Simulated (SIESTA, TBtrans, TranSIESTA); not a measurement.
# Green-function transport: Ag(111) with the stacking steps - - -, part 2 of 3

A study of how the conductance of Ag(111) with the stacking steps - - - changes with the level of theory. The current runs along the third cell vector; the first and last atoms are layers of the leads.

SIESTA 5.4.2, TranSIESTA 5.4.2 and TBtrans 5.4.2; PBE, numerical atomic orbitals (DZP), PseudoDojo norm-conserving files converted to PSML; other levels are named step by step (the session's first sound run).

So far. Step 2 (One principal layer of the lead): SIESTA lists orbital radii in bohr. The longest on the lead's atoms, 6.90 bohr, is 3.65 Å, so two such orbitals overlap up to 7.30 Å; the nearest atoms of layers two apart are 9.73 Å apart. The projectors of the pseudopotentials let the Hamiltonian reach a little farther than the overlap. Step 3 (The junction at zero bias, case PBE, DZP): The open region is not held to a fixed charge; it ends 0.0013 electron over neutrality, which is small.

### 4. T(E) at 0 V, case PBE, DZP

This step: PBE, numerical atomic orbitals (DZP), PseudoDojo norm-conserving files converted to PSML; open system by non-equilibrium Green functions (TBtrans 5.4.2).

With the Hamiltonian fixed, the transmission follows on an energy grid along the real axis; no further self-consistency is needed.

Contents of TBT.fdf:

```
TS.Voltage 0 eV
%block TBT.k
  18 0 0 0.0
  0 18 0 0.0
  0 0 1 0.0
%endblock TBT.k
%block TBT.Contour.line
  from -1.02 eV to 1.02 eV
  delta 0.04 eV
  method mid-rule
%endblock TBT.Contour.line
TBT.T.Bulk true
TBT.DOS.Gf true
TBT.T.Eig 0
TBT.Elecs.Eta 0.0001 eV
%include DEV.fdf
```

Launch:

```
$ OMP_NUM_THREADS=1 mpirun -n 4 tbtrans TBT.fdf > dzp.tbt0.out
```

Log:

```text
[set-up: chosen lines alone; mixer, timer, moment and ruler lines and repeats of a warning are left out throughout]
                           *  WELCOME TO TBtrans  *
reinit: Reading from file TBT.fdf
reinit: System Label: DEV
tbt: Number of transport k-points = 164
tbt: Electronic temperature (reference)             =  300.0000 K
tbt: No applied bias
tbt:           >> Electrodes <<
tbt: >> Left
tbt:   Chemical shift                               =    0.000000 eV
tbt:   Electronic temperature                       =  300.000000 K
tbt:   Electrode self-energy imaginary Eta          =  0.1000E-03 eV
tbt: >> Right
tbt:   Chemical shift                               =    0.000000 eV
tbt:   Electronic temperature                       =  300.000000 K
tbt:   Electrode self-energy imaginary Eta          =  0.1000E-03 eV
ts:              >> TBtrans contour <<
 Left principal cell is perfect!
 Right principal cell is perfect!
Region (9): [A]-device
  [ 4 -- 12 ]
  [ 1 -- 3 ]
  [ 4 -- 6 ]
  [ 13 -- 15 ]
  [ 10 -- 12 ]
Region (5): [TRI] device region
tbt: [memory] sum of electrode and sparse: 4.947 MB
tbt: Estimated file size of DEV.TBT.nc: 9.199 MB
[...]
Currents (ensure entire Fermi function window):
Left -> Right, V [V] / I [A]:  0.00000     V /  0.00000     A
Left -> Right, V [V] / P [W]:  0.00000     V /  0.00000     W
```

It took 51 s on 4 MPI ranks of Arm Neoverse V1, shared host; peak memory 0.18 GiB.

Numbers from this step:

```yaml
transmission_at_the_fermi_level: 0.8023
open_channels_of_the_lead: 0.8053
conductance: 0.8073 G₀
conductance_per_area: 8.39e14 S/m²
```

One spin. The transmission by energy, zero at the Fermi level:

```tsv
energy (eV)	transmission
-1.000	0.649
-0.920	0.655
-0.800	0.667
-0.720	0.669
-0.600	0.667
-0.520	0.701
-0.440	0.741
-0.320	0.777
-0.240	0.786
-0.160	0.805
-0.040	0.819
0.000	0.802
0.040	0.802
0.160	0.800
0.240	0.798
0.320	0.798
0.440	0.783
0.520	0.794
0.600	0.798
0.720	0.875
0.800	0.877
0.920	0.878
1.000	0.879
```

At the mean Fermi level; k in fractions of b1, b2. Transmission by k, the first 40 of 164 rows:

```tsv
k1	k2	weight	t
-0.4444	2.16e-17	0.006173	0.9869
-0.3889	2.33e-17	0.006173	0.9999
-0.3333	1.79e-17	0.006173	0.9998
-0.2778	2.32e-17	0.006173	0.9998
-0.2222	1.08e-17	0.006173	0.9999
-0.1667	8.97e-18	0.006173	0.9999
-0.1111	5.39e-18	0.006173	0.9999
-0.05556	2.70e-18	0.006173	2.42e-6
0	0	0.003086	1.27e-9
0.5	-1.28e-17	0.003086	0.8392
-0.4444	0.05556	0.006173	0.977
-0.3889	0.05556	0.006173	0.9999
-0.3333	0.05556	0.006173	0.9999
-0.2778	0.05556	0.006173	0.9997
-0.2222	0.05556	0.006173	0.9998
-0.1667	0.05556	0.006173	0.9999
-0.1111	0.05556	0.006173	0.9999
-0.05556	0.05556	0.006173	0.9996
0	0.05556	0.006173	2.42e-6
0.05556	0.05556	0.006173	2.42e-6
0.1111	0.05556	0.006173	0.9996
0.1667	0.05556	0.006173	0.9999
0.2222	0.05556	0.006173	0.9999
0.2778	0.05556	0.006173	0.9998
0.3333	0.05556	0.006173	0.9997
0.3889	0.05556	0.006173	0.9999
0.4444	0.05556	0.006173	0.9999
0.5	0.05556	0.006173	0.977
-0.4444	0.1111	0.006173	3.88e-14
-0.3889	0.1111	0.006173	0.9884
-0.3333	0.1111	0.006173	0.9999
-0.2778	0.1111	0.006173	0.9995
-0.2222	0.1111	0.006173	0.9994
-0.1667	0.1111	0.006173	0.9998
-0.1111	0.1111	0.006173	0.9999
-0.05556	0.1111	0.006173	0.9999
0	0.1111	0.006173	0.9999
0.05556	0.1111	0.006173	0.9996
0.1111	0.1111	0.006173	0.9999
0.1667	0.1111	0.006173	0.9999
```

Mulliken DOS an atom, one spin over height of the atomic layer and energy from the Fermi level.

Ten even steps from '_' (0.083 states/eV) to '@' (0.198 states/eV), each cell a mean:
```
--==============--
==++========++++==
++**************++
%%@@@@@@@@@@@@@@%%
==++++++++++++++==
::--::::::::::::::
::::::::::::::::::
..::::::::::::::..
::::::::::::::::..
::::::----::::::::
::--------------::
--====++++======--
==++**++++**++++==
++****++++******++
++**##****##****++
++********##****++
++++************++
__________________
__________________
__..............__
..................
..............::..
```
Columns: height of the atomic layer (Å) from 8.39 to 27.6; rows upwards: energy from the Fermi level (eV) from -1 to 1.

One spin. Table of open channels of the lead by energy, zero at the Fermi level:

energy (eV), open channels of the lead and a bar from the least value:
```
   -1.000      0.670 
   -0.920      0.670 
   -0.880      0.670 
   -0.800      0.670 
   -0.720      0.670 
   -0.640      0.670 
   -0.600      0.670 
   -0.520      0.707 #####
   -0.440      0.744 ###########
   -0.360      0.781 ################
   -0.320      0.818 #####################
   -0.240      0.824 ######################
   -0.160      0.824 ######################
   -0.120      0.824 ######################
   -0.040      0.824 ######################
    0.000      0.805 ###################
    0.040      0.805 ###################
    0.120      0.805 ###################
    0.160      0.805 ###################
    0.240      0.805 ###################
    0.320      0.805 ###################
    0.360      0.805 ###################
    0.440      0.805 ###################
    0.520      0.805 ###################
    0.600      0.805 ###################
    0.640      0.842 #########################
    0.720      0.879 ##############################
    0.800      0.879 ##############################
    0.880      0.879 ##############################
    0.920      0.879 ##############################
    1.000      0.879 ##############################
```

One spin; device region. The density of states, device by energy, zero at the Fermi level; read off at these points:

```tsv
energy (eV)	density of states, device (states/eV)
-1.000	0.923
-0.920	0.932
-0.800	0.871
-0.720	0.824
-0.600	0.778
-0.520	1.37
-0.480	1.64
-0.440	1.31
-0.400	1.51
-0.320	1.39
-0.240	1.37
-0.160	1.32
-0.040	1.22
0.000	1.12
0.040	1.09
0.160	1.02
0.240	0.987
0.320	0.968
0.440	1.01
0.520	1.04
0.600	1.24
0.680	1.85
0.720	1.63
0.800	1.34
0.920	1.21
1.000	1.17
```

The conductance is 0.807 G0. By hand: With G0 = 2e²/h = 77.48 µS, G = 0.807 × 77.48 µS = 62.5 µS, a resistance of 16.0 kΩ a cell. Per area that is a resistance of 0.00119 Ω µm².

### 5. The junction at zero bias, case basis SZP

This step: PBE, numerical atomic orbitals (SZP), PseudoDojo norm-conserving files converted to PSML; open system by non-equilibrium Green functions (TranSIESTA 5.4.2).

Changed here: basis SZP. A smaller basis is cheaper as a rule and a larger one more complete; the conductance shows what that is worth. The electrode was run again at this level first.

Contents of DEV.fdf:

```
SystemLabel DEV
NumberOfAtoms 15
NumberOfSpecies 1
%block ChemicalSpeciesLabel
  1 47 Ag
%endblock ChemicalSpeciesLabel
LatticeConstant 1.0 Ang
%block LatticeVectors
  2.934493 0.000000 0.000000
  1.467247 2.541346 0.000000
  0.000000 0.000000 35.940054
%endblock LatticeVectors
AtomicCoordinatesFormat Ang
%block AtomicCoordinatesAndAtomicSpecies
  0.000000 0.000000 1.198002 1
  1.467247 0.847115 3.594005 1
  2.934493 1.694230 5.990009 1
  0.000000 0.000000 8.386013 1
  1.467247 0.847115 10.782016 1
  2.934493 1.694230 13.178020 1
  1.467247 0.847115 15.574024 1
  0.000000 0.000000 17.970027 1
  2.934493 1.694230 20.366031 1
  0.000000 0.000000 22.762034 1
  1.467247 0.847115 25.158038 1
  2.934493 1.694230 27.554042 1
  0.000000 0.000000 29.950045 1
  1.467247 0.847115 32.346049 1
  2.934493 1.694230 34.742052 1
%endblock AtomicCoordinatesAndAtomicSpecies
XC.Functional GGA
XC.Authors PBE
PAO.BasisSize SZP
PAO.EnergyShift 0.01 Ry
PAO.SplitNorm 0.15
Mesh.Cutoff 300 Ry
ElectronicTemperature 300 K
Spin non-polarized
MaxSCFIterations 200
SCF.MustConverge true
SCF.DM.Tolerance 0.002
SCF.H.Tolerance 0.03 eV
TS.SCF.DM.Tolerance 0.0001
TS.SCF.H.Tolerance 2.205e-04 Ry
SCF.Mixer.Method Pulay
SCF.Mixer.Weight 0.05
SCF.Mixer.History 10
WriteMullikenPop 1
%block kgrid.MonkhorstPack
  10 0 0 0.0
  0 10 0 0.0
  0 0 2 0.0
%endblock kgrid.MonkhorstPack
%block TS.Elecs
  Left
  Right
%endblock TS.Elecs
%block TS.Elec.Left
  HS ELEC.TSHS
  DM-init bulk
  chemical-potential Left
  semi-inf-direction -A3
  electrode-position 1
  bulk true
  Eta 0.0001 eV
  Out-of-core true
  tbt.Out-of-core false
%endblock TS.Elec.Left
%block TS.Elec.Right
  HS ELEC.TSHS
  DM-init bulk
  chemical-potential Right
  semi-inf-direction +A3
  electrode-position end -1
  bulk true
  Eta 0.0001 eV
  Out-of-core true
  tbt.Out-of-core false
%endblock TS.Elec.Right
%block TS.ChemPots
  Left
  Right
%endblock TS.ChemPots
%block TS.ChemPot.Left
  mu V/2
  contour.eq
    begin
      C-Left
      T-Left
    end
%endblock TS.ChemPot.Left
%block TS.Contour.C-Left
  part circle
  from -110.0 eV + V/2 to -10 kT + V/2
  points 40
  method g-legendre
%endblock TS.Contour.C-Left
%block TS.Contour.T-Left
  part tail
  from prev to inf
  points 10
  method g-fermi
%endblock TS.Contour.T-Left
%block TS.ChemPot.Right
  mu -V/2
  contour.eq
    begin
      C-Right
      T-Right
    end
%endblock TS.ChemPot.Right
%block TS.Contour.C-Right
  part circle
  from -110.0 eV - V/2 to -10 kT - V/2
  points 40
  method g-legendre
%endblock TS.Contour.C-Right
%block TS.Contour.T-Right
  part tail
  from prev to inf
  points 10
  method g-fermi
%endblock TS.Contour.T-Right
TS.Elecs.Neglect.Principal true
TS.Contours.Eq.Pole 2.5 eV
%block TS.Contours.nEq
  neq
%endblock TS.Contours.nEq
%block TS.Contour.nEq.neq
  part line
  from -|V|/2 - 5 kT to |V|/2 + 5 kT
  delta 0.02 eV
  method mid-rule
%endblock TS.Contour.nEq.neq
Diag.ParallelOverK true
SaveElectrostaticPotential true
DM.UseSaveDM true
SolutionMethod transiesta
TS.Voltage 0 eV
TS.SCF.dQ.Converge false
TS.Contours.nEq.Eta 0.005 eV
```

Launch:

```
$ OMP_NUM_THREADS=1 mpirun -n 4 siesta DEV.fdf > szp.scf0.out
```

Log:

```text
[...]
initatomlists: Number of atoms, orbitals, and projectors:     15   195   270
siesta: k-grid: Number of k-points = 116
ts: Voltage                                         =    0.0000 Volts
Attempting to read DM, EDM from TSDE file... Failed...
Attempting to read DM from file... Failed...
InitMesh: MESH = 30 x 30 x 384 = 345600
[...]
iscf     Eharris(eV)        E_KS(eV)     FreeEng(eV)     dDmax    Ef(eV) dHmax(eV)
[...]
ts-scf:   10   -71553.832175   -71553.825098   -71553.825098  0.000057 -3.305179  0.033175
[...]
ts-scf:   12   -71553.829723   -71553.818940   -71553.818940  0.000043 -3.305179  0.026504
ts-q:   170.606    56.605     0.395    56.605     0.395  0.749E-03
ts-scf:   13   -71553.824422   -71553.821345   -71553.821345  0.000012 -3.305179  0.000940
[...]
SCF Convergence by DM+H criterion
max |DM_out - DM_in|         :     0.0000120469
max |H_out - H_in|      (eV) :     0.0009400513
     Q(TS) - Q(dev)          :     0.0007494711
SCF cycle converged after 13 iterations
Total charge                  [Q]  :    285.00075
Excess charge                [dQ]  :  7.49471E-04
siesta:         Total =  -63253.118164
siesta:         Fermi =      -3.305179
Job completed
```

Run time: 59 s. Hardware: 4 MPI ranks; peak memory 0.81 GiB.

The open region is not held to a fixed charge; it ends 7.5e-4 electron over neutrality, which is small.

### 6. T(E) at 0 V, case basis SZP

This step: PBE, numerical atomic orbitals (SZP), PseudoDojo norm-conserving files converted to PSML; open system by non-equilibrium Green functions (TBtrans 5.4.2).

TBT.fdf is that of step 4.

Launch:

```
$ OMP_NUM_THREADS=1 mpirun -n 4 tbtrans TBT.fdf > szp.tbt0.out
```

Log:

```text
[set-up: chosen lines alone; mixer, timer, moment and ruler lines and repeats of a warning are left out throughout]
                           *  WELCOME TO TBtrans  *
reinit: Reading from file TBT.fdf
reinit: System Label: DEV
tbt: Number of transport k-points = 164
tbt: Electronic temperature (reference)             =  300.0000 K
tbt: No applied bias
tbt:           >> Electrodes <<
tbt: >> Left
tbt:   Chemical shift                               =    0.000000 eV
tbt:   Electronic temperature                       =  300.000000 K
[...]
tbt:   Electronic temperature                       =  300.000000 K
tbt:   Electrode self-energy imaginary Eta          =  0.1000E-03 eV
ts:              >> TBtrans contour <<
 Left principal cell is perfect!
 Right principal cell is perfect!
Region (9): [A]-device
  [ 4 -- 12 ]
  [ 1 -- 3 ]
  [ 4 -- 6 ]
  [ 13 -- 15 ]
  [ 10 -- 12 ]
Region (5): [TRI] device region
tbt: [memory] sum of electrode and sparse: 3.039 MB
tbt: Estimated file size of DEV.TBT.nc: 6.327 MB
[...]
Currents (ensure entire Fermi function window):
Left -> Right, V [V] / I [A]:  0.00000     V /  0.00000     A
Left -> Right, V [V] / P [W]:  0.00000     V /  0.00000     W
```

Run time: 21 s. Hardware: 4 MPI ranks; peak memory 0.18 GiB.

One spin. Transmission against energy, zero at the Fermi level:

```tsv
energy (eV)	transmission
-1.000	0.649
-0.960	0.650
-0.880	0.658
-0.840	0.663
-0.800	0.667
-0.720	0.669
-0.680	0.669
-0.640	0.668
-0.560	0.700
-0.520	0.717
-0.440	0.741
-0.400	0.754
-0.360	0.772
-0.280	0.780
-0.240	0.784
-0.200	0.789
-0.120	0.809
-0.080	0.815
-0.040	0.818
0.000	0.820
0.040	0.802
0.080	0.803
0.120	0.802
0.200	0.801
0.240	0.800
0.280	0.800
0.360	0.800
0.400	0.800
0.440	0.797
0.520	0.792
0.560	0.799
0.640	0.840
0.680	0.855
0.720	0.877
0.800	0.878
0.840	0.878
0.880	0.879
0.960	0.879
1.000	0.879
```

The conductance is 0.813 G0, 0.72 % over that of the case PBE, DZP. Per area that is a resistance of 0.00118 Ω µm².

### 7. Self-consistent junction, 0 V, case energy shift 0.02 Ry

This step: PBE, numerical atomic orbitals (DZP), PseudoDojo norm-conserving files converted to PSML; open system by non-equilibrium Green functions (TranSIESTA 5.4.2).

Changed here: energy shift 0.02 Ry. The energy shift sets how far the orbitals reach: a smaller one gives longer tails, which matter for tunnelling. The electrode was run again at this level first.

DEV.fdf, as its differences from that of step 5:

```diff
@@ -32,4 +32,4 @@
 XC.Authors PBE
-PAO.BasisSize SZP
-PAO.EnergyShift 0.01 Ry
+PAO.BasisSize DZP
+PAO.EnergyShift 0.02 Ry
 PAO.SplitNorm 0.15
```

Launch:

```
$ OMP_NUM_THREADS=1 mpirun -n 4 siesta DEV.fdf > short.scf0.out
```

Log:

```text
[...]
initatomlists: Number of atoms, orbitals, and projectors:     15   285   270
siesta: k-grid: Number of k-points = 116
ts: Voltage                                         =    0.0000 Volts
Attempting to read DM, EDM from TSDE file... Failed...
Attempting to read DM from file... Failed...
InitMesh: MESH = 30 x 30 x 384 = 345600
[...]
iscf     Eharris(eV)        E_KS(eV)     FreeEng(eV)     dDmax    Ef(eV) dHmax(eV)
[...]
ts-scf:   10   -71574.135770   -71574.140126   -71574.140126  0.000188 -2.599894  0.012362
[...]
ts-scf:   12   -71574.145458   -71574.143834   -71574.143834  0.000019 -2.599894  0.040731
ts-q:   170.717    56.715     0.285    56.715     0.285  0.190E-02
ts-scf:   13   -71574.133478   -71574.139512   -71574.139512  0.000063 -2.599894  0.001447
[...]
SCF Convergence by DM+H criterion
max |DM_out - DM_in|         :     0.0000633233
max |H_out - H_in|      (eV) :     0.0014468946
     Q(TS) - Q(dev)          :     0.0018964108
SCF cycle converged after 13 iterations
Total charge                  [Q]  :    285.00190
Excess charge                [dQ]  :  1.89641E-03
siesta:         Total =  -63240.744459
siesta:         Fermi =      -2.599894
Job completed
```

Wall time 1.8 min (4 MPI ranks); peak memory 0.82 GiB.

The open region is not held to a fixed charge; it ends 0.0019 electron over neutrality, which is small.

### 8. T(E) at 0 V, case energy shift 0.02 Ry

This step: PBE, numerical atomic orbitals (DZP), PseudoDojo norm-conserving files converted to PSML; open system by non-equilibrium Green functions (TBtrans 5.4.2).

TBT.fdf is that of step 6.

Launch:

```
$ OMP_NUM_THREADS=1 mpirun -n 4 tbtrans TBT.fdf > short.tbt0.out
```

Log:

```text
[set-up: chosen lines alone; mixer, timer, moment and ruler lines and repeats of a warning are left out throughout]
                           *  WELCOME TO TBtrans  *
reinit: Reading from file TBT.fdf
reinit: System Label: DEV
tbt: Number of transport k-points = 164
tbt: Electronic temperature (reference)             =  300.0000 K
tbt: No applied bias
tbt:           >> Electrodes <<
tbt: >> Left
tbt:   Chemical shift                               =    0.000000 eV
tbt:   Electronic temperature                       =  300.000000 K
[...]
tbt:   Electronic temperature                       =  300.000000 K
tbt:   Electrode self-energy imaginary Eta          =  0.1000E-03 eV
ts:              >> TBtrans contour <<
 Left principal cell is perfect!
 Right principal cell is perfect!
Region (9): [A]-device
  [ 4 -- 12 ]
  [ 1 -- 3 ]
  [ 4 -- 5 ]
  [ 13 -- 15 ]
  [ 11 -- 12 ]
Region (6): [TRI] device region
tbt: [memory] sum of electrode and sparse: 3.974 MB
tbt: Estimated file size of DEV.TBT.nc: 9.199 MB
[...]
Currents (ensure entire Fermi function window):
Left -> Right, V [V] / I [A]:  0.00000     V /  0.00000     A
Left -> Right, V [V] / P [W]:  0.00000     V /  0.00000     W
```

Wall time 50 s (4 MPI ranks); peak memory 0.19 GiB.

One spin. The transmission by energy, zero at the Fermi level:

```tsv
energy (eV)	transmission
-1.000	0.649
-0.960	0.651
-0.880	0.659
-0.840	0.663
-0.800	0.666
-0.720	0.668
-0.680	0.668
-0.640	0.667
-0.560	0.666
-0.520	0.687
-0.440	0.738
-0.400	0.750
-0.360	0.765
-0.280	0.782
-0.240	0.790
-0.200	0.799
-0.120	0.814
-0.080	0.818
-0.040	0.802
0.000	0.802
0.040	0.801
0.080	0.800
0.120	0.798
0.200	0.796
0.240	0.795
0.280	0.795
0.360	0.794
0.400	0.778
0.440	0.782
0.520	0.794
0.560	0.797
0.640	0.833
0.680	0.857
0.720	0.873
0.800	0.876
0.840	0.877
0.880	0.877
0.960	0.878
1.000	0.878
```

The conductance is 0.803 G0, 0.55 % under that of the case PBE, DZP. Per area that is a resistance of 0.00120 Ω µm².

### 9. Self-consistent junction, 0 V, case basis TZP, energy shift 0.002 Ry

This step: PBE, numerical atomic orbitals (TZP), PseudoDojo norm-conserving files converted to PSML; open system by non-equilibrium Green functions (TranSIESTA 5.4.2).

Changed here: basis TZP, energy shift 0.002 Ry. A smaller basis is cheaper as a rule and a larger one more complete; the conductance shows what that is worth. The electrode was run again at this level first.

DEV.fdf, as its differences from that of step 7:

```diff
@@ -32,4 +32,4 @@
 XC.Authors PBE
-PAO.BasisSize DZP
-PAO.EnergyShift 0.02 Ry
+PAO.BasisSize TZP
+PAO.EnergyShift 0.002 Ry
 PAO.SplitNorm 0.15
@@ -93,3 +93,3 @@
   part circle
-  from -110.0 eV + V/2 to -10 kT + V/2
+  from -120.0 eV + V/2 to -10 kT + V/2
   points 40
@@ -113,3 +113,3 @@
   part circle
-  from -110.0 eV - V/2 to -10 kT - V/2
+  from -120.0 eV - V/2 to -10 kT - V/2
   points 40
```

Launch:

```
$ OMP_NUM_THREADS=1 mpirun -n 4 siesta DEV.fdf > long.scf0.out
```

Log:

```text
[...]
initatomlists: Number of atoms, orbitals, and projectors:     15   375   270
siesta: k-grid: Number of k-points = 116
ts: Voltage                                         =    0.0000 Volts
Attempting to read DM, EDM from TSDE file... Failed...
Attempting to read DM from file... Failed...
InitMesh: MESH = 30 x 30 x 384 = 345600
[...]
iscf     Eharris(eV)        E_KS(eV)     FreeEng(eV)     dDmax    Ef(eV) dHmax(eV)
[...]
ts-scf:   48   -71594.303777   -71594.303232   -71594.303232  0.000152 -4.158239  0.000982
[...]
ts-scf:   50   -71594.303321   -71594.303507   -71594.303507  0.000286 -4.158239  0.000613
ts-q:   170.485    56.486     0.515    56.486     0.516  0.215E-02
ts-scf:   51   -71594.303662   -71594.303578   -71594.303578  0.000080 -4.158239  0.000174
[...]
SCF Convergence by DM+H criterion
max |DM_out - DM_in|         :     0.0000801639
max |H_out - H_in|      (eV) :     0.0001744450
     Q(TS) - Q(dev)          :     0.0021512314
SCF cycle converged after 51 iterations
Total charge                  [Q]  :    285.00215
Excess charge                [dQ]  :  2.15123E-03
siesta:         Total =  -63270.113769
siesta:         Fermi =      -4.158239
Job completed
```

It took 14 min on 4 MPI ranks; peak memory 1.2 GiB.

The open region is not held to a fixed charge; it ends 0.0022 electron over neutrality, which is small.

[end of part 2 of 3]

[Logs are printed without paths, hosts, clocks, repeated set-up lines and the standing remarks that a program may print on its own settings, such as how far it seeks lower states.]

[Hosts, paths, dates, database ids (printed as entryN), source tags and the programs' standing remarks are cut or masked in the printed files.]

[The hand estimate by Mott's formula is printed only where it lies within 25 % of the full integral.]
